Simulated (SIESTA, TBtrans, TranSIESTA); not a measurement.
# Transport through Sb chain with a C atom bridging one bond

Wanted: T(E) and the current-voltage curve of Sb chain with a C atom bridging one bond. The current runs along the third cell vector; the first and last atoms are layers of the leads.

Program: SIESTA 5.4.2, TranSIESTA 5.4.2 and TBtrans 5.4.2. Level of theory: PBEsol, numerical atomic orbitals (SZP), PseudoDojo norm-conserving files converted to PSML; Green functions with half-infinite leads, in the first sound run; inputs show where later runs differ. Results are calculated unless marked as measured.

### 1. The structure

The cell holds 11 atoms: 10 Sb and 1 C. Its edges and angles: a = 9.000 Å, b = 9.000 Å, c = 27.700 Å, α = 90.0°, β = 90.0°, γ = 90.0°. Regions: left electrode layer, 3 atoms (3 Sb); scattering region, 5 atoms (4 Sb and 1 C); right electrode layer, 3 atoms (3 Sb). Vacuum lies along a and b. The structure's axis is c.

Structure file:

```xyz
11
Lattice="9.0000 0.0000 0.0000 0.0000 9.0000 0.0000 0.0000 0.0000 27.7000" Properties=species:S:1:pos:R:3
Sb    4.5000    4.5000    1.3750
Sb    4.5000    4.5000    4.1250
Sb    4.5000    4.5000    6.8750
Sb    4.5000    4.5000    9.6250
Sb    4.5000    4.5000   12.3750
C     5.8059    4.5000   13.8500
Sb    4.5000    4.5000   15.3250
Sb    4.5000    4.5000   18.0750
Sb    4.5000    4.5000   20.8250
Sb    4.5000    4.5000   23.5750
Sb    4.5000    4.5000   26.3250
```

### 2. The electrode

First the electrode alone: a periodic run of one principal layer, saved for the self-energies. Its Fermi level is the reference for all that follows.

Input file ELEC.fdf:

```
SystemLabel ELEC
NumberOfAtoms 3
NumberOfSpecies 2
%block ChemicalSpeciesLabel
  1 51 Sb
  2 6 C
%endblock ChemicalSpeciesLabel
LatticeConstant 1.0 Ang
%block LatticeVectors
  9.000000 0.000000 0.000000
  0.000000 9.000000 0.000000
  0.000000 0.000000 8.250000
%endblock LatticeVectors
AtomicCoordinatesFormat Ang
%block AtomicCoordinatesAndAtomicSpecies
  4.500000 4.500000 1.375000 1
  4.500000 4.500000 4.125000 1
  4.500000 4.500000 6.875000 1
%endblock AtomicCoordinatesAndAtomicSpecies
XC.Functional GGA
XC.Authors PBEsol
PAO.BasisSize SZP
PAO.EnergyShift 0.01 Ry
PAO.SplitNorm 0.15
Mesh.Cutoff 250 Ry
ElectronicTemperature 300 K
Spin non-polarized
MaxSCFIterations 200
SCF.MustConverge true
SCF.DM.Tolerance 0.0001
SCF.H.Tolerance 0.001 eV
SCF.Mixer.Method Pulay
SCF.Mixer.Weight 0.1
SCF.Mixer.History 10
WriteMullikenPop 1
%block kgrid.MonkhorstPack
  1 0 0 0.0
  0 1 0 0.0
  0 0 38 0.0
%endblock kgrid.MonkhorstPack
Diag.ParallelOverK true
TS.HS.Save true
TS.DE.Save true
```

On the command line:

```console
OMP_NUM_THREADS=1 mpirun -n 2 siesta ELEC.fdf > main.lead.out
```

What it wrote:

```text
[set-up: chosen lines alone; mixer, timer, moment and ruler lines and repeats of a warning are left out throughout]
                           *  WELCOME TO SIESTA  *
reinit: Reading from file ELEC.fdf
reinit: System Label: ELEC
Semicore shell(s) with 10 electrons included in the valence for Sb
%block PAO.Basis                 # Define Basis set
# WARNING: This information might be incomplete!
Sb                    4                    # Species label, number of l-shells
 n=5   0   1                         # n, l, Nzeta
   5.296
   1.000
 n=5   1   1                         # n, l, Nzeta
   6.776
   1.000
 n=4   2   1                         # n, l, Nzeta
   3.101
   1.000
 n=5   2   1                         # n, l, Nzeta
   6.776
   1.000
C                     2                    # Species label, number of l-shells
 n=2   0   1                         # n, l, Nzeta
   4.484
   1.000
 n=2   1   1 P   1                   # n, l, Nzeta, Polarization, NzetaPol
   5.414
   1.000
%endblock PAO.Basis
siesta: System type = chain
initatomlists: Number of atoms, orbitals, and projectors:      3    42    54
redata: Spin configuration                          = none
redata: Mesh Cutoff                                 =   250.0000 Ry
redata: Max. number of SCF Iter                     =      200
Total number of electrons:    45.000000
siesta: k-grid: Number of k-points = 20
Attempting to read DM from file... Failed...
InitMesh: MESH = 90 x 90 x 80 = 648000
InitMesh: Mesh cutoff (required, used) =   250.000   259.881 Ry
[...]
iscf     Eharris(eV)        E_KS(eV)     FreeEng(eV)     dDmax    Ef(eV) dHmax(eV)
   scf:    1    -7405.121783    -7402.051988    -7402.058664  0.526132 -3.707059  3.204112
   scf:    2    -7402.128005    -7402.090288    -7402.096941  0.009243 -3.809506  2.802207
   scf:    3    -7402.276067    -7402.191111    -7402.197950  0.049099 -4.475090  0.134925
   scf:    4    -7402.191097    -7402.191154    -7402.197990  0.004269 -4.522051  0.050782
   scf:    5    -7402.191380    -7402.191283    -7402.198137  0.002141 -4.511936  0.012651
   scf:    6    -7402.191296    -7402.191290    -7402.198135  0.000535 -4.506458  0.010236
   scf:    7    -7402.191279    -7402.191285    -7402.198139  0.000441 -4.510900  0.006615
   scf:    8    -7402.191287    -7402.191286    -7402.198140  0.000075 -4.510032  0.000495
SCF Convergence by DM+H criterion
max |DM_out - DM_in|         :     0.0000749948
max |H_out - H_in|      (eV) :     0.0004947920
SCF cycle converged after 8 iterations
[...]
siesta: E_KS(eV) =            -7402.1913
[...]
Max    0.001459    constrained
[...]
siesta: Final energy (eV):
siesta:  Band Struct. =   -1126.959619
siesta:       Kinetic =    4337.310405
siesta:       Hartree =    4797.154200
siesta:         Edftu =       0.000000
siesta:       Eso     =       0.000000
siesta:    Ext. field =       0.000000
siesta:         Exch. =   -1719.981116
siesta:         Corr. =    -112.561864
siesta:     Bulk bias =       0.000000
siesta:   Exch.-corr. =   -1832.542980
siesta:  Ion-electron =  -13935.890840
siesta:       Ion-ion =    -768.222070
siesta:       Ekinion =       0.000000
siesta: D3 dispersion =       0.000000
siesta:         Total =   -7402.191286
siesta:         Fermi =      -4.510032
[...]
WARNING: BASIS_ENTHALPY and BASIS_HARRIS_ENTHALPY files are deprecated. They will be removed in future releases.
[...]
Mulliken Atomic Populations:
Atom #   charge [q] valence [e]  Species
     1    -0.000000   15.000000  Sb
     2     0.000001   14.999999  Sb
     3    -0.000000   15.000000  Sb
--------------------
 Total    -0.000000
[...]
Job completed
Job completed
```

Run time: 4.1 s. Hardware: 2 MPI ranks of Arm Neoverse V2, shared host; peak memory 0.41 GiB.

This step gave:

| Quantity | Value |
| --- | --- |
| free energy | -7402.1981 eV |
| Fermi energy | -4.510 eV |
| orbitals | 42 |
| largest coupling past the next principal layer | 0 eV |

SIESTA lists orbital radii in bohr. The longest on the lead's atoms, 6.78 bohr, is 3.59 Å, so two such orbitals overlap up to 7.17 Å; the nearest atoms of layers two apart are 11.00 Å apart. The projectors of the pseudopotentials let the Hamiltonian reach a little farther than the overlap.

The open system couples each principal layer to its neighbours alone. The stored Hamiltonian has no element past the next layer.

### 3. The junction at zero bias, case first run

This step: PBEsol, numerical atomic orbitals (SZP), PseudoDojo norm-conserving files converted to PSML; open system by non-equilibrium Green functions (TranSIESTA 5.4.2).

Now the junction itself. A periodic cycle gives a start, then the density is found from Green functions with open boundaries, summed on a complex contour that starts below the deepest valence shell.

Input file DEV.fdf:

```
SystemLabel DEV
NumberOfAtoms 11
NumberOfSpecies 2
%block ChemicalSpeciesLabel
  1 51 Sb
  2 6 C
%endblock ChemicalSpeciesLabel
LatticeConstant 1.0 Ang
%block LatticeVectors
  9.000000 0.000000 0.000000
  0.000000 9.000000 0.000000
  0.000000 0.000000 27.700000
%endblock LatticeVectors
AtomicCoordinatesFormat Ang
%block AtomicCoordinatesAndAtomicSpecies
  4.500000 4.500000 1.375000 1
  4.500000 4.500000 4.125000 1
  4.500000 4.500000 6.875000 1
  4.500000 4.500000 9.625000 1
  4.500000 4.500000 12.375000 1
  5.805862 4.500000 13.850000 2
  4.500000 4.500000 15.325000 1
  4.500000 4.500000 18.075000 1
  4.500000 4.500000 20.825000 1
  4.500000 4.500000 23.575000 1
  4.500000 4.500000 26.325000 1
%endblock AtomicCoordinatesAndAtomicSpecies
XC.Functional GGA
XC.Authors PBEsol
PAO.BasisSize SZP
PAO.EnergyShift 0.01 Ry
PAO.SplitNorm 0.15
Mesh.Cutoff 250 Ry
ElectronicTemperature 300 K
Spin non-polarized
MaxSCFIterations 200
SCF.MustConverge true
SCF.DM.Tolerance 0.002
SCF.H.Tolerance 0.03 eV
TS.SCF.DM.Tolerance 0.0001
TS.SCF.H.Tolerance 2.205e-04 Ry
SCF.Mixer.Method Pulay
SCF.Mixer.Weight 0.1
SCF.Mixer.History 10
WriteMullikenPop 1
%block kgrid.MonkhorstPack
  1 0 0 0.0
  0 1 0 0.0
  0 0 6 0.0
%endblock kgrid.MonkhorstPack
%block TS.Elecs
  Left
  Right
%endblock TS.Elecs
%block TS.Elec.Left
  HS ELEC.TSHS
  DM-init bulk
  chemical-potential Left
  semi-inf-direction -A3
  electrode-position 1
  bulk true
  Eta 0.0001 eV
  Out-of-core true
  tbt.Out-of-core false
%endblock TS.Elec.Left
%block TS.Elec.Right
  HS ELEC.TSHS
  DM-init bulk
  chemical-potential Right
  semi-inf-direction +A3
  electrode-position end -1
  bulk true
  Eta 0.0001 eV
  Out-of-core true
  tbt.Out-of-core false
%endblock TS.Elec.Right
%block TS.ChemPots
  Left
  Right
%endblock TS.ChemPots
%block TS.ChemPot.Left
  mu V/2
  contour.eq
    begin
      C-Left
      T-Left
    end
%endblock TS.ChemPot.Left
%block TS.Contour.C-Left
  part circle
  from -50.0 eV + V/2 to -10 kT + V/2
  points 25
  method g-legendre
%endblock TS.Contour.C-Left
%block TS.Contour.T-Left
  part tail
  from prev to inf
  points 10
  method g-fermi
%endblock TS.Contour.T-Left
%block TS.ChemPot.Right
  mu -V/2
  contour.eq
    begin
      C-Right
      T-Right
    end
%endblock TS.ChemPot.Right
%block TS.Contour.C-Right
  part circle
  from -50.0 eV - V/2 to -10 kT - V/2
  points 25
  method g-legendre
%endblock TS.Contour.C-Right
%block TS.Contour.T-Right
  part tail
  from prev to inf
  points 10
  method g-fermi
%endblock TS.Contour.T-Right
TS.Elecs.Neglect.Principal true
TS.Contours.Eq.Pole 2.5 eV
%block TS.Contours.nEq
  neq
%endblock TS.Contours.nEq
%block TS.Contour.nEq.neq
  part line
  from -|V|/2 - 5 kT to |V|/2 + 5 kT
  delta 0.02 eV
  method mid-rule
%endblock TS.Contour.nEq.neq
SaveElectrostaticPotential true
DM.UseSaveDM true
SolutionMethod transiesta
TS.Voltage 0 eV
TS.SCF.dQ.Converge false
TS.Contours.nEq.Eta 0.005 eV
```

On the command line:

```console
OMP_NUM_THREADS=1 mpirun -n 2 siesta DEV.fdf > main.scf0.out
```

What it wrote:

```text
[set-up: chosen lines alone; mixer, timer, moment and ruler lines and repeats of a warning are left out throughout]
                           *  WELCOME TO SIESTA  *
reinit: Reading from file DEV.fdf
reinit: System Label: DEV
Semicore shell(s) with 10 electrons included in the valence for Sb
# WARNING: This information might be incomplete!
siesta: System type = chain
initatomlists: Number of atoms, orbitals, and projectors:     11   149   188
redata: Spin configuration                          = none
redata: Mesh Cutoff                                 =   250.0000 Ry
redata: Max. number of SCF Iter                     =      200
Total number of electrons:   154.000000
siesta: k-grid: Number of k-points = 4
ts: Voltage                                         =    0.0000 Volts
ts: Electronic temperature                          =  300.000000 K
ts: Solution method                                 =    BTD
ts:           >> Electrodes <<
ts: >> Left
ts:   Semi-infinite direction for electrode         = negative wrt. E3
ts:   Chemical shift                                =    0.000000 eV
ts:   Electronic temperature                        =  300.000000 K
ts:   Bulk H, S in electrode region                 =    T
ts: >> Right
ts:   Semi-infinite direction for electrode         = positive wrt. E3
ts:   Chemical shift                                =    0.000000 eV
ts:   Electronic temperature                        =  300.000000 K
ts:   Bulk H, S in electrode region                 =    T
ts:            >> Residual contour <<
ts:    Number of poles                              =   16
ts:          >> Equilibrium contour <<
 Left principal cell is perfect!
 Right principal cell is perfect!
Attempting to read DM, EDM from TSDE file... Failed...
Attempting to read DM from file... Failed...
transiesta: Initialization run using siesta
InitMesh: MESH = 90 x 90 x 270 = 2187000
InitMesh: Mesh cutoff (required, used) =   250.000   262.585 Ry
[...]
iscf     Eharris(eV)        E_KS(eV)     FreeEng(eV)     dDmax    Ef(eV) dHmax(eV)
   scf:    1   -24815.131324   -24824.339173   -24824.370169  0.762275 -3.768244 13.647917
   scf:    2   -24826.552120   -24829.312155   -24829.340581  0.523561 -3.684998 11.518435
   scf:    3   -24832.137158   -24831.133947   -24831.165183  0.061316 -3.809391  6.293367
   scf:    4   -24832.005858   -24831.929045   -24831.954155  0.194554 -3.960095  4.435192
   scf:    5   -24832.334886   -24832.209024   -24832.232434  0.041718 -4.120916  2.338823
   scf:    6   -24830.443106   -24831.610897   -24831.628282  0.164309 -4.459277  5.387557
   scf:    7   -24832.076953   -24832.325749   -24832.347416  0.205932 -4.533963  1.086525
   scf:    8   -24832.334273   -24832.352364   -24832.373630  0.039621 -4.551766  0.284532
   scf:    9   -24832.352390   -24832.353742   -24832.375096  0.007824 -4.553927  0.175413
   scf:   10   -24832.333092   -24832.349972   -24832.372004  0.030476 -4.564184  0.474880
   scf:   11   -24832.354745   -24832.356159   -24832.377895  0.019951 -4.559232  0.083322
   scf:   12   -24832.355872   -24832.356224   -24832.378018  0.003861 -4.561036  0.045319
   scf:   13   -24832.356380   -24832.356335   -24832.378087  0.001772 -4.561905  0.002610
SCF Convergence by DM+H criterion
max |DM_out - DM_in|         :     0.0017717936
max |H_out - H_in|      (eV) :     0.0026096874
SCF cycle converged after 13 iterations
[...]
*  WELCOME TO TRANSIESTA  *
[...]
transiesta: Initializing bulk DM in electrodes.
[...]
transiesta: Charge distribution, target =    154.00000
Total charge                  [Q]  :    154.00595
Device                        [D]  :     63.12185
Left                          [E1] :    44.13194
Left                 / device [C1] :     0.87608
Right                         [E2] :    44.13194
Right                / device [C2] :     0.87608
Other                         [O]  :      0.86806
Excess charge                [dQ]  :  5.95007E-03
ts-q:         D        E1        C1        E2        C2         dQ
ts-q:    63.182    44.132     0.871    44.132     0.871  0.571E-01
[...]
iscf     Eharris(eV)        E_KS(eV)     FreeEng(eV)     dDmax    Ef(eV) dHmax(eV)
ts-scf:    1   -30381.635031   -30381.443868   -30381.443868  0.035672 -4.561905  0.746090
ts-q:    63.002    44.132     0.867    44.132     0.867 -0.131E+00
ts-scf:    2   -30379.444158   -30380.521449   -30380.521449  0.047686 -4.561905  1.141331
ts-q:    63.124    44.132     0.870    44.132     0.870 -0.329E-02
ts-scf:    3   -30381.814800   -30381.177355   -30381.177355  0.024071 -4.561905  0.057966
ts-q:    63.127    44.132     0.870    44.132     0.870 -0.852E-03
ts-scf:    4   -30381.189788   -30381.183485   -30381.183485  0.000568 -4.561905  0.046802
ts-q:    63.129    44.132     0.868    44.132     0.868 -0.311E-02
ts-scf:    5   -30381.111747   -30381.147761   -30381.147761  0.002643 -4.561905  0.009599
ts-q:    63.129    44.132     0.868    44.132     0.868 -0.253E-02
ts-scf:    6   -30381.173867   -30381.160796   -30381.160796  0.001249 -4.561905  0.003306
ts-q:    63.129    44.132     0.868    44.132     0.868 -0.214E-02
ts-scf:    7   -30381.166363   -30381.163564   -30381.163564  0.000229 -4.561905  0.004172
ts-q:    63.129    44.132     0.868    44.132     0.868 -0.251E-02
ts-scf:    8   -30381.158893   -30381.161244   -30381.161244  0.000123 -4.561905  0.000984
ts-q:    63.129    44.132     0.868    44.132     0.868 -0.272E-02
ts-scf:    9   -30381.157894   -30381.159578   -30381.159578  0.000146 -4.561905  0.001807
ts-q:    63.129    44.132     0.868    44.132     0.868 -0.231E-02
ts-scf:   10   -30381.164022   -30381.161783   -30381.161783  0.000059 -4.561905  0.001759
SCF Convergence by DM+H criterion
max |DM_out - DM_in|         :     0.0000588906
max |H_out - H_in|      (eV) :     0.0017591401
     Q(TS) - Q(dev)          :    -0.0023099357
SCF cycle converged after 10 iterations
[...]
siesta: E_KS(eV) =           -24832.3755
[...]
Max    3.110142    constrained
[...]
Max    3.110142    constrained
[...]
transiesta: Charge distribution, target =    154.00000
Total charge                  [Q]  :    153.99769
Device                        [D]  :     63.12905
Left                          [E1] :    44.13194
Left                 / device [C1] :     0.86835
Right                         [E2] :    44.13194
Right                / device [C2] :     0.86835
Other                         [O]  :      0.86806
Excess charge                [dQ]  : -2.30994E-03
[...]
siesta: Final energy (eV):
siesta:  Band Struct. =   -3824.288786
siesta:       Kinetic =   14563.255559
siesta:       Hartree =   16352.722080
siesta:         Edftu =       0.000000
siesta:       Eso     =       0.000000
siesta:    Ext. field =       0.000000
siesta:         Exch. =   -5784.272828
siesta:         Corr. =    -380.592511
siesta:     Bulk bias =       0.000000
siesta:   Exch.-corr. =   -6164.865338
siesta:  Ion-electron =  -47288.921569
siesta:       Ion-ion =   -2294.566235
siesta:       Ekinion =       0.000000
siesta: D3 dispersion =       0.000000
siesta:         Total =  -24832.375504
ts:         E-dN  =       0.000000
ts:     Band Stru =   -1573.625069
ts:       Kinetic =    5893.664548
ts:      Ion-elec =  -44168.116837
ts:         Total =  -30381.161783
siesta:         Fermi =      -4.561905
siesta: Atomic forces (eV/Ang):
siesta:      1   -0.000119    0.000000    0.002101
siesta:      2   -0.008078    0.000000   -0.012605
siesta:      3    0.091563    0.000000   -0.070443
siesta:      4   -0.015465    0.000000   -0.317729
siesta:      5   -1.624684    0.000000   -3.002255
siesta:      6    3.110142    0.000000   -0.000003
siesta:      7   -1.624685    0.000000    3.002251
siesta:      8   -0.015464    0.000000    0.317728
siesta:      9    0.091563    0.000000    0.070445
siesta:     10   -0.008078    0.000000    0.012608
siesta:     11   -0.000119    0.000000   -0.002099
siesta: ----------------------------------------
siesta:    Tot   -0.003422    0.000000    0.000000
[...]
WARNING: BASIS_ENTHALPY and BASIS_HARRIS_ENTHALPY files are deprecated. They will be removed in future releases.
[...]
Mulliken Atomic Populations:
Atom #   charge [q] valence [e]  Species
     1    -0.000000   15.000000  Sb
     2     0.000219   14.999781  Sb
     3    -0.000364   15.000364  Sb
     4    -0.019584   15.019584  Sb
     5     0.360156   14.639844  Sb
     6    -0.678542    4.678542  C
     7     0.360156   14.639844  Sb
     8    -0.019585   15.019585  Sb
     9    -0.000364   15.000364  Sb
    10     0.000219   14.999781  Sb
    11    -0.000000   15.000000  Sb
--------------------
 Total     0.002310
[...]
dhscf: Vacuum level (max, mean) =    0.135516    0.017609 eV
[...]
Job completed
Job completed
```

The job ended after 24 s (2 MPI ranks; peak memory 0.65 GiB).

This step gave:

- orbitals: 149
- excess charge of the open region: -0.00231 e

The open region is not held to a fixed charge; it ends 0.0023 electron under neutrality, which is small. The largest force on an atom between the electrode layers and over 3 Å from them is 3.4 eV/Å, so this geometry lies far from its minimum at this level.

(Part 1 of 4 ends here.)

[Logs are printed without paths, hosts, clocks, repeated set-up lines and the standing remarks that a program may print on its own settings, such as how far it seeks lower states.]

[Hosts, paths, dates, database ids (printed as entryN), source tags and the programs' standing remarks are cut or masked in the printed files.]

[The hand estimate by Mott's formula is printed only where it lies within 25 % of the full integral.]
